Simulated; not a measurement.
An input for the program (MoI2 (1T sheet)):

```yaml
crystal:
  lattice:
    - [4.172, 0.0, 0.0]
    - [-2.086, 3.6130579846, 0.0]
    - [0.0, 0.0, 19.5091529842]
  atoms:
    - { symbol: Mo, position: [0.0, 0.0, 0.5] }
    - { symbol: I, position: [0.3333333333, 0.6666666667, 0.5899360671] }
    - { symbol: I, position: [0.6666666667, 0.3333333333, 0.4100639329] }
  periodic: [true, true, false]
kpoints:
  mp_grid: { grid: [6, 6, 1] }
hamiltonian:
  xc: pbe
scf:
  occupations: { method: fermi_dirac, width: 0.02 }
relax:
  f_tol: 0.01
  max_steps: 80
  cell: {}
```

```sh
dft run input.yaml --threads 4 --pin off --max-ram 14745MiB --backend cpu --events-out ev --progress --plain --runs-dir out
```

Q: How long will it take on 4 threads of Arm Neoverse V1, shared host, and how much memory?

It took 16 s; on shared hardware allow 7.8 s to 31 s. Peak host memory was 0.80 GiB. The sizes that set the cost: 7399 plane waves a state, 7 irreducible k points and 63 SCF cycles.

[Paths, hosts, dates, memory and timing lines, banners, echoed tables and standing remarks are left out of the program output.]

[Logs are printed without paths, hosts, clocks, repeated set-up lines and the standing remarks that a program may print on its own settings, such as how far it seeks lower states.]

[Runs of the session that timed out or met a known fault of the program may be left out.]

[Hosts, paths, dates, database ids (printed as entryN), source tags and the programs' standing remarks are cut or masked in the printed files.]
